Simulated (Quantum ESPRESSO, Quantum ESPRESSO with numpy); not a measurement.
# Ag3SF (invented, antiperovskite type): band edges, effective masses and transport, part 7 of 7

Aim: where do the bands of Ag3SF (invented, antiperovskite type) have their extrema, how heavy are electrons and holes, and what Seebeck coefficient follows?

Quantum ESPRESSO 7.5; DFT PBEsol, scalar-relativistic, plane waves, GBRV ultrasoft pseudopotentials.

So far. Step 6 (Bands along a path): On this path the gap is indirect, 1.63 eV, with the valence top at M and the conduction bottom at Γ. The least direct gap is 2.43 eV. Step 7 (Effective masses): The refined gap is 1.626 eV, within a few meV of the value on the ground-state mesh.

## 8. Boltzmann transport at constant relaxation time (continued)

Rigid bands, constant relaxation time; rows that the mesh does not resolve are left out; x, y and z agree. Transport, by row, the first 40 of 48 rows:

| T (K) | doping (cm^-3, + holes) | mu - E_VBM (eV) | S x (uV/K) | sigma/tau x (1/(Ω m s)) | kappa_e/tau x (W/(m K s)) | S² sigma/tau x (W/(m K² s)) | R_H, B along z (cm³/C) | Lorenz number (1e-8 V²/K²) | conductivity mass (m_e) | minority/majority carriers | mean S with tau ~ 1/DOS (uV/K) |
| --- | --- | --- | --- | --- | --- | --- | --- | --- | --- | --- | --- |
| 300 | -1.00e21 | 2.309 | -17.5 | 3.96e19 | 3.00e14 | 1.21e10 | -0.00508 | 2.53 | 0.712 | 1.70e-39 | 17.5 |
| 300 | -3.00e20 | 1.991 | -28.3 | 1.66e19 | 1.19e14 | 1.32e10 | -0.0205 | 2.41 | 0.511 | 1.20e-33 | -8.5 |
| 300 | -1.00e20 | 1.811 | -55.2 | 6.35e18 | 4.37e13 | 1.93e10 | -0.0622 | 2.3 | 0.444 | 4.00e-30 | -29.6 |
| 300 | -3.00e19 | 1.705 | -112.6 | 2.02e18 | 1.27e13 | 2.56e10 | -0.208 | 2.1 | 0.419 | 8.00e-28 | -79.6 |
| 300 | -1.00e19 | 1.651 | -188.1 | 6.84e17 | 3.97e12 | 2.42e10 | -0.624 | 1.94 | 0.412 | 1.90e-26 | -149 |
| 300 | -3.00e18 | 1.611 | -284.4 | 2.06e17 | 1.15e12 | 1.67e10 | -2.08 | 1.86 | 0.411 | 3.10e-25 | -241.1 |
| 300 | -1.00e18 | 1.579 | -376.9 | 6.87e16 | 3.79e11 | 9.76e9 | -6.24 | 1.84 | 0.41 | 3.10e-24 | -332.2 |
| 300 | -1.00e17 | 1.519 | -574.2 | 6.87e15 | 3.77e10 | 2.27e9 | -62.4 | 1.83 | 0.41 | 3.20e-22 | -528.9 |
| 300 | 1.00e17 | 0.2394 | 998.9 | 1.19e15 | 5.21e9 | 1.19e9 | 66.4 | 1.46 | 2.37 | 3.30e-22 | 971.4 |
| 300 | 1.00e18 | 0.1799 | 800.4 | 1.19e16 | 5.21e10 | 7.61e9 | 6.64 | 1.46 | 2.37 | 3.30e-24 | 773 |
| 300 | 3.00e18 | 0.1515 | 705.8 | 3.56e16 | 1.56e11 | 1.78e10 | 2.21 | 1.46 | 2.37 | 3.60e-25 | 678.4 |
| 300 | 1.00e19 | 0.1203 | 602.1 | 1.19e17 | 5.21e11 | 4.30e10 | 0.663 | 1.46 | 2.37 | 3.30e-26 | 574.8 |
| 300 | 3.00e19 | 0.0917 | 507.5 | 3.56e17 | 1.56e12 | 9.17e10 | 0.221 | 1.46 | 2.38 | 3.60e-27 | 480.6 |
| 300 | 1.00e20 | 0.0601 | 404.2 | 1.18e18 | 5.21e12 | 1.93e11 | 0.0662 | 1.47 | 2.38 | 3.20e-28 | 378.4 |
| 300 | 3.00e20 | 0.0301 | 310.6 | 3.51e18 | 1.56e13 | 3.39e11 | 0.0219 | 1.48 | 2.41 | 3.30e-29 | 288.2 |
| 300 | 1.00e21 | -0.0064 | 210.2 | 1.14e19 | 5.23e13 | 5.02e11 | 0.00645 | 1.53 | 2.48 | 2.40e-30 | 197.7 |
| 600 | -1.00e21 | 2.29 | -41.5 | 3.94e19 | 6.44e14 | 6.79e10 | -0.00512 | 2.72 | 0.715 | 1.60e-19 | 24.8 |
| 600 | -3.00e20 | 1.983 | -56.3 | 1.62e19 | 2.24e14 | 5.16e10 | -0.0204 | 2.3 | 0.52 | 2.00e-16 | -19.9 |
| 600 | -1.00e20 | 1.798 | -104.5 | 6.16e18 | 7.77e13 | 6.72e10 | -0.0623 | 2.1 | 0.457 | 2.20e-14 | -64.1 |
| 600 | -3.00e19 | 1.678 | -184.3 | 1.95e18 | 2.25e13 | 6.62e10 | -0.208 | 1.92 | 0.434 | 7.30e-13 | -139.2 |
| 600 | -1.00e19 | 1.603 | -271 | 6.58e17 | 7.31e12 | 4.84e10 | -0.625 | 1.85 | 0.428 | 9.40e-12 | -223.6 |
| 600 | -3.00e18 | 1.534 | -371.9 | 1.98e17 | 2.17e12 | 2.74e10 | -2.08 | 1.82 | 0.426 | 1.20e-10 | -323.3 |
| 600 | -1.00e18 | 1.476 | -465.7 | 6.62e16 | 7.20e11 | 1.44e10 | -6.25 | 1.81 | 0.425 | 1.10e-9 | -416.8 |
| 600 | -1.00e17 | 1.356 | -663.7 | 6.63e15 | 7.19e10 | 2.92e9 | -62.5 | 1.81 | 0.425 | 1.10e-7 | -614.7 |
| 600 | 1.00e17 | 0.5283 | 1061 | 1.06e15 | 8.33e9 | 1.19e9 | 59.5 | 1.32 | 2.67 | 1.10e-7 | 1061 |
| 600 | 1.00e18 | 0.4092 | 862.2 | 1.06e16 | 8.33e10 | 7.84e9 | 5.95 | 1.32 | 2.67 | 1.10e-9 | 862.8 |
| 600 | 3.00e18 | 0.3524 | 767.5 | 3.16e16 | 2.50e11 | 1.86e10 | 1.98 | 1.32 | 2.67 | 1.20e-10 | 768.1 |
| 600 | 1.00e19 | 0.2901 | 663.8 | 1.06e17 | 8.33e11 | 4.65e10 | 0.595 | 1.32 | 2.67 | 1.10e-11 | 664.4 |
| 600 | 3.00e19 | 0.2331 | 569.1 | 3.16e17 | 2.50e12 | 1.02e11 | 0.198 | 1.32 | 2.67 | 1.20e-12 | 569.8 |
| 600 | 1.00e20 | 0.1704 | 465.4 | 1.05e18 | 8.34e12 | 2.28e11 | 0.0593 | 1.32 | 2.68 | 1.10e-13 | 466.3 |
| 600 | 3.00e20 | 0.1121 | 370.8 | 3.15e18 | 2.51e13 | 4.33e11 | 0.0197 | 1.33 | 2.69 | 1.20e-14 | 372.5 |
| 600 | 1.00e21 | 0.0446 | 267.4 | 1.04e19 | 8.50e13 | 7.42e11 | 0.00581 | 1.37 | 2.72 | 9.70e-16 | 271.1 |
| 900 | -1.00e21 | 2.263 | -68.3 | 3.91e19 | 1.02e15 | 1.83e11 | -0.00517 | 2.89 | 0.721 | 9.40e-13 | 21.3 |
| 900 | -3.00e20 | 1.966 | -85.7 | 1.57e19 | 3.26e14 | 1.15e11 | -0.0204 | 2.3 | 0.538 | 1.40e-10 | -33 |
| 900 | -1.00e20 | 1.774 | -145.2 | 5.91e18 | 1.08e14 | 1.25e11 | -0.0624 | 2.03 | 0.477 | 5.10e-9 | -93.9 |
| 900 | -3.00e19 | 1.635 | -233.5 | 1.86e18 | 3.16e13 | 1.01e11 | -0.209 | 1.89 | 0.455 | 1.00e-7 | -180.7 |
| 900 | -1.00e19 | 1.535 | -323.4 | 6.28e17 | 1.04e13 | 6.57e10 | -0.626 | 1.84 | 0.449 | 1.10e-6 | -269.7 |
| 900 | -3.00e18 | 1.437 | -425.5 | 1.89e17 | 3.11e12 | 3.42e10 | -2.09 | 1.82 | 0.447 | 1.30e-5 | -371.4 |
| 900 | -1.00e18 | 1.35 | -519.6 | 6.32e16 | 1.04e12 | 1.71e10 | -6.26 | 1.83 | 0.446 | 1.20e-4 | -465.5 |
| 900 | -1.00e17 | 1.172 | -712.7 | 6.41e15 | 1.56e11 | 3.25e9 | -61.6 | 2.71 | 0.445 | 0.012 | -662.5 |

Mean of the diagonal. The Seebeck coefficient by p-type doping:

| p-type doping (cm^-3) | 300 K (μV/K) | 600 K (μV/K) | 900 K (μV/K) |
| --- | --- | --- | --- |
| 1.0e17 | 999 | 1061 | 934 |
| 1.0e18 | 800 | 862 | 890 |
| 3.0e18 | 706 | 768 | 797 |
| 1.0e19 | 602 | 664 | 694 |
| 3.0e19 | 508 | 569 | 599 |
| 1.0e20 | 404 | 465 | 495 |
| 3.0e20 | 311 | 371 | 400 |
| 1.0e21 | 210 | 267 | 296 |

The density of states has structure finer than the step of the table below, so its rows give means over 0.1 eV, whole bins alone (the curve runs from -1.5 to 3.12 eV). Peaks (eV: height): -0.72: 17.7, -0.04: 8.35, 2.78: 3.25.

Density of states against energy, zero at the valence-band maximum; means over each step:

| energy (eV) | density of states (states/eV/cell) |
| --- | --- |
| -1.4 | 4.08 |
| -1.3 | 2.80 |
| -1.2 | 2.09 |
| -1.1 | 2.51 |
| -1.0 | 2.87 |
| -0.9 | 2.66 |
| -0.8 | 6.98 |
| -0.7 | 14.4 |
| -0.6 | 8.47 |
| -0.5 | 5.68 |
| -0.4 | 5.35 |
| -0.3 | 5.46 |
| -0.2 | 6.08 |
| -0.1 | 7.00 |
| 0.0 | 2.46 |
| 0.1 | 0 |
| 0.2 | 0 |
| 0.3 | 0 |
| 0.4 | 0 |
| 0.5 | 0 |
| 0.6 | 0 |
| 0.7 | 0 |
| 0.8 | 0 |
| 0.9 | 0 |
| 1.0 | 0 |
| 1.1 | 0 |
| 1.2 | 0 |
| 1.3 | 0 |
| 1.4 | 0 |
| 1.5 | 0 |
| 1.6 | 0.00500 |
| 1.7 | 0.0472 |
| 1.8 | 0.0792 |
| 1.9 | 0.113 |
| 2.0 | 0.141 |
| 2.1 | 0.187 |
| 2.2 | 0.233 |
| 2.3 | 0.331 |
| 2.4 | 0.715 |
| 2.5 | 1.06 |
| 2.6 | 1.28 |
| 2.7 | 1.89 |
| 2.8 | 2.88 |
| 2.9 | 2.08 |
| 3.0 | 1.68 |

Settings: bands on 12×12×12 points, 599 star functions (5 a point), sums on 77×77×77; no shift of the gap.

The thermal density-of-states mass of electrons, 0.41 mₑ, agrees with 0.39 mₑ from the curvature and the valley count.

## 9. Summary of results

* gap: 1.626 eV, indirect
* valence-band maximum: M
* conduction-band minimum: Γ
* electron masses (mₑ): 0.394, 0.394, 0.394
* hole valleys: 3
* hole masses along [100], from the top branch down (mₑ): 16.2, 16.2
* hole masses along [111], from the top branch down (mₑ): 2.56, 0.621
* Seebeck coefficient at 300 K, n-type 1e19 cm⁻³ (x, y, z): -188, -188, -188 µV/K
* Seebeck coefficient at 300 K, p-type 1e19 cm⁻³ (x, y, z): 602, 602, 602 µV/K

What this shows: Ag3SF (invented, antiperovskite type) has an indirect gap of 1.63 eV at this level, from M to Γ, with conductivity masses of 0.39 mₑ (from the curvature) for electrons and 2.4 mₑ (thermal average) for holes. The conduction valley is nearly isotropic. The valence top is 2-fold degenerate, so holes have several branches whose masses depend on direction. At 1e20 cm⁻³ and 300 K the power factor over τ is larger for holes, by a factor of 10; equal relaxation times are assumed, which favours heavy bands. Between 1e17 and 1e18 cm⁻³ the Seebeck coefficient of holes falls by 198 µV/K, the (k/e) ln 10 = 198 µV/K a decade of a non-degenerate gas. At 300 K and 1e18 cm⁻³ the holes give a Lorenz number of 1.46e-8 V²/K², against 1.86e-8 for one parabolic band: bands that are flat along one direction or narrow against kT pull it down (1.49e-8 in two dimensions). Semilocal functionals usually give gaps that are too small, and light masses that are too light along with them. Spin–orbit coupling is left out, which can shift and split bands of the heavier elements. The structure was built on a prototype and is not known to exist; its stability against other structures was not tested. An elastic constant combination is negative: this structure is mechanically unstable.

Wall times in the study that this comes from, which may hold more runs than are used here (Quantum ESPRESSO's pw.x, PBEsol, Ag3SF, 5 atoms, cutoff 45 Ry), all on 4 MPI ranks of Arm Neoverse V1, shared host:

| run | k-mesh | dense mesh | runs | wall time |
| --- | --- | --- | --- | --- |
| SCF | 4×4×4 | – | 1 | 37 s |
| cell relaxation | 6×6×6 | – | 1 | 8 min |
| SCF | 6×6×6 | – | 1 | 26 s |
| states at fixed density | 12×12×12 | 12×12×12 | 1 | 38 s |
| bands at fixed density | – | – | 2 | 24 to 92 s each |

Each time is that of one step. Some steps read the files of earlier runs, which need not all be listed here.

[Hosts, paths, dates, database ids (printed as entryN), source tags and the programs' standing remarks are cut or masked in the printed files.]
